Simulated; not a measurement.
# 1T-IrS2 bilayer (AB) in a perpendicular field, part 2 of 4

What dipole does a perpendicular field induce in the 1T-IrS2 bilayer (AB)? A positive field points along +c.

Plane-wave DFT, PBE-D3(BJ), built-in PAW (the session's first sound run).

So far. Step 2 (Relaxation): The lattice constant a goes from 3.352 to 3.513 Å.

### Step 3. Atoms held, field 0

A sawtooth potential applies the field, turning back in the middle of the vacuum. With the dipole correction the typed value is the field outside the slab. The induced dipole is small, so the SCF threshold is tight.

The cell differs from the one that the last finished run ended in (c 40.311 → 25.636 Å).

The input, input.yaml:

```yaml
crystal:
  lattice:
    - [3.5127190424, 0.0, 0.0]
    - [-1.7563595212, 3.0421039271, 0.0]
    - [0.0, 0.0, 25.636147936]
  atoms:
    - { symbol: S, position: [0.6666666667, 0.3333333333, 0.3510667836] }
    - { symbol: Ir, position: [0.0, 0.0, 0.3986965029] }
    - { symbol: S, position: [0.3333333333, 0.6666666667, 0.4464687914] }
    - { symbol: S, position: [0.0, 0.0, 0.5535312086] }
    - { symbol: Ir, position: [0.3333333333, 0.6666666667, 0.6013034971] }
    - { symbol: S, position: [0.6666666667, 0.3333333333, 0.6489332164] }
kpoints:
  mp_grid: { grid: [18, 18, 1] }
  band_path:
    path: [[0, 0, 0], [0.5, 0, 0], [0.33333333, 0.33333333, 0], [0, 0, 0]]
    npoints: 16
hamiltonian:
  xc: pbe
  dispersion: d3bj
scf:
  occupations: { method: fermi_dirac, width: 0.05 }
  convergence: { dr2_threshold: 1.0e-10 }
efield:
  axis: 3
  dipole_correction: true
  ramp_position: 0.97
  ramp_width: 0.06
  amplitude: 0
output:
  dos: { projected: true, e_range: [-6, 5] }
  bader: true
  write_potential: true
  write_density: true
  volumetric_format: npy
  elf: true
```

Started as:

```console
> dft run input.yaml --threads 4 --pin off --max-ram 6144MiB --backend cpu --events-out ev --progress --plain --runs-dir out
```

Numbers of over 12 decimals in the logs are rounded to 6 here.

What it wrote:

```text
[...]
Crystal: 6 atoms, lattice volume = 273.949 Å³
Basis set: ecut = 420 eV, 5347 PW (Γ)
Bands: 35, of which v1, the nominal top of the filled ones, is band 29 counted from 1 (28 counted from 0)
Symmetry: 6 space group operations
k-points: 37 of 324 (time reversal used)
[...]
SCF iter   1: F=—  HF=-27482.252720 eV  |F-HF|=—  |Δ(HF+E_count)|=         —  Δρ=3.06e-3  dr2=6.47e-2  ethr=1.77e-3  p=0.000 e·Å  D=3.44e-14 V/Å  ΔV_dip=-0.00 eV  dr2_dipole=6.09e-6  V_vac-E_F(+/−)=5.55/5.55 eV  ⟨swp⟩=9.9  Hψ=6758  notcnv=0  defer=13
efield: sawtooth ramp at fractional position 0.9700 (set: `efield.ramp_position`, or a place that a band, a saddle search or an elastic batch's reference lends), width 0.0600; the density the first Hamiltonian is built on has a dipole p = 0.000 e·Å; the dipole correction subtracts the counter field D = 3.44e-14 V/Å, which shifts the + side's vacuum level by -0.00 eV against the − side's; the planar-averaged density in the ramp window peaks in size at 2.8e-6 e/Å³
[...]
SCF iter   2: F=—  HF=-27482.248701 eV  |F-HF|=—  |Δ(HF+E_count)|=   4.02e-3  Δρ=1.49e-3  dr2=8.62e-3  ethr=1.12e-4  p=0.000 e·Å  D=1.43e-5 V/Å  ΔV_dip=-0.00 eV  dr2_dipole=7.81e-6  V_vac-E_F(+/−)=5.77/5.77 eV  ⟨swp⟩=2.4  Hψ=2462  notcnv=0  defer=37
[...]
SCF iter  11: F=-27482.247105 eV  HF=-27482.247105 eV  |F-HF|=5.82e-11  |Δ(HF+E_count)|=  1.46e-10  Δρ=7.56e-8  dr2=1.64e-11  ethr=1.00e-12  p=-0.000 e·Å  D=-7.24e-9 V/Å  ΔV_dip=0.00 eV  dr2_dipole=8.41e-15  V_vac-E_F(+/−)=5.81/5.81 eV  ⟨swp⟩=11.8  Hψ=4125  notcnv=0
SCF 1 converged in 11 iterations: F = -27482.247105 eV  dr2 = 1.64e-11
[...]
NSCF: frozen V_eff on 49 k-points
efield: sawtooth ramp at fractional position 0.9700 (kept from the solve that this one continues, or follows in the run), width 0.0600; the density the first Hamiltonian is built on has a dipole p = -0.000 e·Å; the dipole correction subtracts the counter field D = -7.24e-9 V/Å, which shifts the + side's vacuum level by +0.00 eV against the − side's; the planar-averaged density in the ramp window peaks in size at 1.5e-6 e/Å³
[...]
SCF converged after 11 iterations
Free energy (F): -27482.247105 eV
[...]
Internal energy: -27482.193532 eV  (E = F + TS)
E sigma→0 (E₀):  -27482.220318 eV
Entropy (-TS):   -0.053573 eV (-8.929 meV/atom)
Fermi energy:    0.701459 eV
Dipole field:    D = 0.000000 V/Å  (p = 0.000000 e·Å, saw-weighted, corrected)
Work function:   Φ+ = 5.8136 eV   Φ− = 5.8136 eV
Levels:          The Fermi level and band energies are counted from a zero that moves with the ramp; work functions are not
[...]
--- Band table (eV; the first three rows and the last of 37) ---
  k-point 0: bands = [... 25 lower, -0.0033, 0.1257, 0.1257, 0.3160, 0.6813, 4.2924, 4.2924, 4.4153, ... 2 higher]
  k-point 1: bands = [... 25 lower, 0.0664, 0.1167, 0.2018, 0.5618, 0.8969, 4.0392, 4.2007, 4.2145, ... 2 higher]
  k-point 2: bands = [... 25 lower, 0.2345, 0.2409, 0.3709, 0.7835, 1.1809, 3.5416, 3.7411, 4.0364, ... 2 higher]
  k-point 36: bands = [... 25 lower, -1.1410, 0.4863, 0.5189, 0.5189, 0.5503, 2.8457, 3.3211, 3.3211, ... 2 higher]
--- Bader charges: 6 sites ---
  site symbol  charge [e]  shift [e]
     0      S     -0.2970     0.0059
     1     Ir      0.5974     0.0118
     2      S     -0.3005     0.0058
     3      S     -0.3005     0.0058
     4     Ir      0.5975     0.0118
     5      S     -0.2970     0.0059
  estimated error of the sums over rays = 4.2e-4 e
```

The job ended after 56 s (4 threads of Arm Neoverse N1, shared host; peak memory 0.74 GiB; 3.4 min of CPU time).

This step gave:

| Item | Value |
| --- | --- |
| energy at zero smearing | -27482.2203 eV |
| work function, upper face | 5.814 eV |
| dipole along the normal | 1.49e-7 e·Å |

Running mean over a fixed 2.7 Å (it still follows the layers) of the planar mean; the ramp of the sawtooth is left out. Electron's electrostatic potential energy less the Fermi level against z:

```tsv
z (Å)	electron's electrostatic potential energy less the Fermi level (eV)
3.0	5.81
3.5	5.81
4.0	5.81
4.5	5.81
5.0	5.81
5.5	5.81
6.0	5.78
6.5	5.67
7.0	5.13
7.5	3.46
8.0	1.13
8.5	-1.78
9.0	-5.21
9.5	-8.16
10.0	-9.57
10.5	-9.51
11.0	-7.93
11.5	-4.93
12.0	-1.82
12.5	-0.226
13.0	-0.0937
13.5	-1.19
14.0	-4.01
14.5	-7.21
15.0	-9.26
15.5	-9.66
16.0	-8.73
16.5	-6.12
17.0	-2.68
17.5	0.402
18.0	2.87
18.5	4.79
19.0	5.59
19.5	5.77
20.0	5.80
20.5	5.81
21.0	5.81
21.5	5.81
22.0	5.81
22.5	5.81
```

The density of states has structure finer than the step of the table below, so its rows give means over 0.25 eV, whole bins alone (the curve runs from -6 to 1.99 eV). Peaks (eV: height): -5.480: 11.8, -5.260: 16.4, -4.730: 13.7, -1.340: 10.6, -0.870: 10.1, -0.270: 10.2, 0.180: 10.1.

Table of density of states by energy, zero at the Fermi level; means over each step:

energy (eV), density of states (states/eV a cell) and a bar:
```
    -5.75        3.0 ########
    -5.50        7.5 #####################
    -5.25       10.9 ##############################
    -5.00        5.9 ################
    -4.75        7.2 ####################
    -4.50        2.2 ######
    -4.25        3.9 ###########
    -4.00        4.3 ############
    -3.75        6.0 #################
    -3.50        5.5 ###############
    -3.25        4.8 #############
    -3.00        4.1 ###########
    -2.75        3.3 #########
    -2.50        2.7 #######
    -2.25        2.7 #######
    -2.00        2.1 ######
    -1.75        5.5 ###############
    -1.50        7.7 #####################
    -1.25        7.8 #####################
    -1.00        6.6 ##################
    -0.75        5.4 ###############
    -0.50        6.2 #################
    -0.25        6.7 ##################
     0.00        6.6 ##################
     0.25        3.2 #########
     0.50        1.5 ####
     0.75        0.0
```

Projected DOS per atom over height of the atomic layer and energy from the Fermi level. Layers: S Ir S S Ir S from below.

Values in states/eV, 22 rows by 6 columns, each cell a mean:
```
0.00 0.00 0.00 0.00 0.00 0.00
0.00 0.00 0.00 0.00 0.00 0.00
0.00 0.00 0.00 0.00 0.00 0.00
0.05 0.08 0.08 0.08 0.08 0.05
0.26 0.43 0.29 0.29 0.43 0.26
0.85 1.59 0.76 0.76 1.59 0.85
0.94 1.50 0.90 0.90 1.50 0.94
0.69 1.45 0.66 0.66 1.45 0.69
0.73 1.78 0.75 0.75 1.78 0.73
0.59 2.83 0.52 0.52 2.83 0.59
0.58 1.05 0.54 0.54 1.05 0.58
0.41 0.31 0.50 0.50 0.31 0.41
0.43 0.60 0.41 0.41 0.60 0.43
0.45 0.91 0.45 0.45 0.91 0.45
0.55 1.07 0.76 0.76 1.07 0.55
1.00 1.28 0.76 0.76 1.28 1.00
0.75 0.77 0.48 0.48 0.77 0.75
0.58 0.51 0.36 0.36 0.51 0.58
0.83 1.12 1.06 1.06 1.12 0.83
1.08 2.03 1.21 1.21 2.03 1.08
1.06 1.81 0.96 0.96 1.81 1.06
0.52 0.83 0.80 0.80 0.83 0.52
```
Columns: height of the atomic layer (Å) from 9 to 16.6 (not evenly spaced); rows upwards: energy from the Fermi level (eV) from -5.96 to 1.96.

The electronic bands at the labelled points (eV, zero at the Fermi level):

```tsv
point	band 27	band 28	band 29	band 30	band 31	band 32	band 33	band 34
Γ	-0.58	-0.58	-0.39	-0.02	3.59	3.59	3.71	3.71
halfway	-0.31	-0.17	0.08	0.43	2.10	2.58	3.02	3.27
M	-1.30	-1.29	-1.07	-1.07	3.26	3.37	3.62	3.68
halfway	-0.76	-0.76	-0.39	-0.30	2.43	2.80	3.31	3.33
K	-0.22	-0.18	-0.18	-0.15	2.14	2.62	2.62	3.02
halfway	-0.22	-0.02	0.02	0.29	2.18	2.58	2.58	3.00
Γ	-0.58	-0.58	-0.39	-0.02	3.59	3.59	3.71	3.71
```

Valence density in the ca plane at fractional y = 0.000, with atoms of Ir and S within 0.2 Å of it. It is the smooth field of the valence electrons, not physical close to the nuclei.

Values in e/Å³, 5 rows by 16 columns, each cell a mean:
```
0.0 0.0 0.0 0.0 0.0 0.0 0.0 0.4 4.8 2.4 0.1 0.2 0.9 0.7 0.1 0.1
0.0 0.0 0.0 0.0 0.0 0.0 0.1 0.3 0.6 0.5 0.2 0.1 0.3 0.5 0.4 0.3
0.0 0.0 0.0 0.0 0.0 0.0 0.1 0.4 0.3 0.3 0.3 0.1 0.1 0.5 0.7 0.4
0.0 0.0 0.0 0.0 0.0 0.0 0.1 0.3 1.2 0.7 0.2 0.1 0.5 0.5 0.3 0.2
0.0 0.0 0.0 0.0 0.0 0.0 0.0 0.4 6.3 3.2 0.1 0.3 0.8 0.7 0.1 0.0
```
Columns run along c (16.0 Å, from fractional 0.06 to 0.69 of the cell), rows up along a (3.5 Å). Atoms in or near the plane, at fractional coordinates: Ir at (0.40, 0.00), S at (0.55, 0.00).

Electrostatic potential energy in the ca plane at fractional y = 0.000, with atoms of Ir and S within 0.2 Å of it. With pseudopotentials it is smooth inside the atoms' cores, unlike the true potential.

Ten even steps from '0' (-40 eV) to '9' (7 eV), each cell a mean:
```
99999999999999999999860000389999721116899999
99999999999999999999973102689999863257899999
99999999999999999999888767889999998888888899
99999999999999999998888888888999999987677889
99999999999999999998888998878999999987667788
99999999999999999999888888888999999888778889
99999999999999999999986435789999986678889999
99999999999999999999971000589999840027899999
99999999999999999999850000289999712205899999
```
Columns run along c (16.0 Å, from fractional 0.06 to 0.69 of the cell; values clipped at the 3rd and 97th percentile), rows up along a (3.5 Å). Atoms in or near the plane, at fractional coordinates: Ir at (0.40, 0.00), S at (0.55, 0.00).

ELF in the ca plane at fractional y = 0.000, with atoms of Ir and S within 0.2 Å of it. It is the smooth field of the valence electrons, not physical close to the nuclei.

Ten even steps from '0' (0.00) to '9' (0.92), each cell a mean:
```
00000000000000000001236666421016994367310000
00000000000000000012333564332103898886311111
00000000000000001245553333455310367753224554
00000000000000013567764223677630012333335777
00000000000000013577764213677630001233335887
00000000000000002456664223566520134432234676
00000000000000000123433443343201688874222332
00000000000000000001235676321004997687311000
00000000000000000001247547531016992047410000
```
Columns run along c (16.0 Å, from fractional 0.06 to 0.69 of the cell), rows up along a (3.5 Å). Atoms in or near the plane, at fractional coordinates: Ir at (0.40, 0.00), S at (0.55, 0.00).

The work function of the upper face is 5.81 eV.

### Step 4. Atoms held, field 0.03 V/Å

Edit input.yaml of step 3 so:

```diff
@@ -28,6 +28,4 @@
   ramp_width: 0.06
-  amplitude: 0
+  amplitude: 0.03
 output:
-  dos: { projected: true, e_range: [-6, 5] }
-  bader: true
   write_potential: true
@@ -35,2 +33 @@
   volumetric_format: npy
-  elf: true
```

What it wrote:

```text
[...]
Crystal: 6 atoms, lattice volume = 273.949 Å³
Basis set: ecut = 420 eV, 5347 PW (Γ)
Bands: 35, of which v1, the nominal top of the filled ones, is band 29 counted from 1 (28 counted from 0)
Symmetry: 6 space group operations
k-points: 37 of 324 (time reversal used)
[...]
k-point 0: bands = [... 25 lower, -0.0033, 0.1256, 0.1256, 0.3159, 0.6812, 4.2923, 4.2923, 4.4153, ... 2 higher]
  k-point 1: bands = [... 25 lower, 0.0663, 0.1167, 0.2018, 0.5617, 0.8969, 4.0392, 4.2007, 4.2145, ... 2 higher]
  k-point 2: bands = [... 25 lower, 0.2344, 0.2409, 0.3709, 0.7835, 1.1809, 3.5415, 3.7411, 4.0364, ... 2 higher]
  k-point 36: bands = [... 25 lower, -1.1406, 0.4863, 0.5185, 0.5192, 0.5502, 2.8456, 3.3197, 3.3225, ... 2 higher]
[key lines of the parts left out:]
SCF converged after 12 iterations
Free energy (F): -27482.247363 eV
Fermi energy:    0.701425 eV
Dipole field:    D = 0.011372 V/Å  (p = 0.017216 e·Å, saw-weighted, corrected)
```

The job ended after 43 s (4 threads; peak memory 0.72 GiB).

The dipole is 0.0172 e·Å.

### Step 5. Atoms held, field -0.03 V/Å

Edit input.yaml of step 4 so:

```diff
@@ -28,3 +28,3 @@
   ramp_width: 0.06
-  amplitude: 0.03
+  amplitude: -0.03
 output:
```

What it wrote:

```text
[...]
Crystal: 6 atoms, lattice volume = 273.949 Å³
Basis set: ecut = 420 eV, 5347 PW (Γ)
Bands: 35, of which v1, the nominal top of the filled ones, is band 29 counted from 1 (28 counted from 0)
Symmetry: 6 space group operations
k-points: 37 of 324 (time reversal used)
[...]
k-point 0: bands = [... 25 lower, -0.0033, 0.1256, 0.1256, 0.3159, 0.6812, 4.2923, 4.2923, 4.4153, ... 2 higher]
  k-point 1: bands = [... 25 lower, 0.0663, 0.1167, 0.2018, 0.5617, 0.8969, 4.0392, 4.2007, 4.2145, ... 2 higher]
  k-point 2: bands = [... 25 lower, 0.2344, 0.2409, 0.3709, 0.7835, 1.1809, 3.5415, 3.7411, 4.0364, ... 2 higher]
  k-point 36: bands = [... 25 lower, -1.1406, 0.4863, 0.5185, 0.5192, 0.5502, 2.8456, 3.3197, 3.3225, ... 2 higher]
[key lines of the parts left out:]
SCF converged after 12 iterations
Free energy (F): -27482.247363 eV
Fermi energy:    0.701425 eV
Dipole field:    D = -0.011372 V/Å  (p = -0.017216 e·Å, saw-weighted, corrected)
```

The job ended after 41 s (4 threads; peak memory 0.72 GiB; 2.3 min of CPU time).

The dipole is -0.0172 e·Å.

### Step 6. Single point, field 0.15 V/Å

Edit input.yaml of step 5 so:

```diff
@@ -28,3 +28,3 @@
   ramp_width: 0.06
-  amplitude: -0.03
+  amplitude: 0.15
 output:
```

What it wrote:

```text
[...]
Crystal: 6 atoms, lattice volume = 273.949 Å³
Basis set: ecut = 420 eV, 5347 PW (Γ)
Bands: 35, of which v1, the nominal top of the filled ones, is band 29 counted from 1 (28 counted from 0)
Symmetry: 6 space group operations
k-points: 37 of 324 (time reversal used)
[...]
k-point 0: bands = [... 25 lower, -0.0044, 0.1248, 0.1248, 0.3154, 0.6804, 4.2915, 4.2915, 4.4145, ... 2 higher]
  k-point 1: bands = [... 25 lower, 0.0655, 0.1158, 0.2010, 0.5611, 0.8961, 4.0383, 4.1999, 4.2137, ... 2 higher]
  k-point 2: bands = [... 25 lower, 0.2336, 0.2400, 0.3701, 0.7828, 1.1801, 3.5406, 3.7403, 4.0356, ... 2 higher]
  k-point 36: bands = [... 25 lower, -1.1397, 0.4854, 0.5163, 0.5198, 0.5496, 2.8448, 3.3134, 3.3272, ... 2 higher]
[key lines of the parts left out:]
SCF converged after 12 iterations
Free energy (F): -27482.253561 eV
Fermi energy:    0.700626 eV
Dipole field:    D = 0.056863 V/Å  (p = 0.086087 e·Å, saw-weighted, corrected)
```

Run time: 42 s. Hardware: 4 threads; peak memory 0.73 GiB.

The dipole is 0.0861 e·Å.

### Step 7. Single point, field 0.25 V/Å

Edit input.yaml of step 6 so:

```diff
@@ -28,3 +28,3 @@
   ramp_width: 0.06
-  amplitude: 0.15
+  amplitude: 0.25
 output:
```

What it wrote:

```text
[...]
Crystal: 6 atoms, lattice volume = 273.949 Å³
Basis set: ecut = 420 eV, 5347 PW (Γ)
Bands: 35, of which v1, the nominal top of the filled ones, is band 29 counted from 1 (28 counted from 0)
Symmetry: 6 space group operations
k-points: 37 of 324 (time reversal used)
[...]
k-point 0: bands = [... 25 lower, -0.0065, 0.1234, 0.1234, 0.3144, 0.6790, 4.2900, 4.2900, 4.4131, ... 2 higher]
  k-point 1: bands = [... 25 lower, 0.0640, 0.1141, 0.1995, 0.5598, 0.8946, 4.0367, 4.1985, 4.2122, ... 2 higher]
  k-point 2: bands = [... 25 lower, 0.2321, 0.2383, 0.3686, 0.7815, 1.1786, 3.5389, 3.7388, 4.0341, ... 2 higher]
  k-point 36: bands = [... 25 lower, -1.1397, 0.4837, 0.5136, 0.5195, 0.5483, 2.8433, 3.3072, 3.3302, ... 2 higher]
[key lines of the parts left out:]
SCF converged after 12 iterations
Free energy (F): -27482.265040 eV
Fermi energy:    0.699143 eV
Dipole field:    D = 0.094783 V/Å  (p = 0.143496 e·Å, saw-weighted, corrected)
```

Wall time 40 s (4 threads); peak memory 0.72 GiB; 2.3 min of CPU time.

The dipole is 0.143 e·Å.

### Step 8. Single point, field -0.25 V/Å

Edit input.yaml of step 7 so:

```diff
@@ -28,4 +28,6 @@
   ramp_width: 0.06
-  amplitude: 0.25
+  amplitude: -0.25
 output:
+  dos: { projected: true, e_range: [-6, 5] }
+  bader: true
   write_potential: true
@@ -33 +35,2 @@
   volumetric_format: npy
+  elf: true
```

What it wrote:

```text
[...]
Crystal: 6 atoms, lattice volume = 273.949 Å³
Basis set: ecut = 420 eV, 5347 PW (Γ)
Bands: 35, of which v1, the nominal top of the filled ones, is band 29 counted from 1 (28 counted from 0)
Symmetry: 6 space group operations
k-points: 37 of 324 (time reversal used)
[...]
k-point 36: bands = [... 25 lower, -1.1397, 0.4837, 0.5136, 0.5195, 0.5483, 2.8433, 3.3072, 3.3302, ... 2 higher]
--- Bader charges: 6 sites ---
  site symbol  charge [e]  shift [e]
     0      S     -0.2828     0.0059
     1     Ir      0.5979     0.0117
     2      S     -0.3003     0.0058
     3      S     -0.3007     0.0058
     4     Ir      0.5970     0.0118
     5      S     -0.3111     0.0059
  estimated error of the sums over rays = 4.5e-4 e
[key lines of the parts left out:]
SCF converged after 11 iterations
Free energy (F): -27482.265040 eV
Fermi energy:    0.699144 eV
Dipole field:    D = -0.094784 V/Å  (p = -0.143497 e·Å, saw-weighted, corrected)
```

Wall time 58 s (4 threads); peak memory 0.72 GiB; 3.5 min of CPU time.

The dipole is -0.143 e·Å.

(Continued in part 3 of 4.)

[Logs are printed without paths, hosts, clocks, repeated set-up lines and the standing remarks that a program may print on its own settings, such as how far it seeks lower states.]

[Hosts, paths, dates, database ids (printed as entryN), source tags and the programs' standing remarks are cut or masked in the printed files.]

[Maps of the electrostatic potential energy from the program leave out the sawtooth potential of an applied field or a dipole correction, so their vacuum need not be flat; planar profiles and work functions include it.]
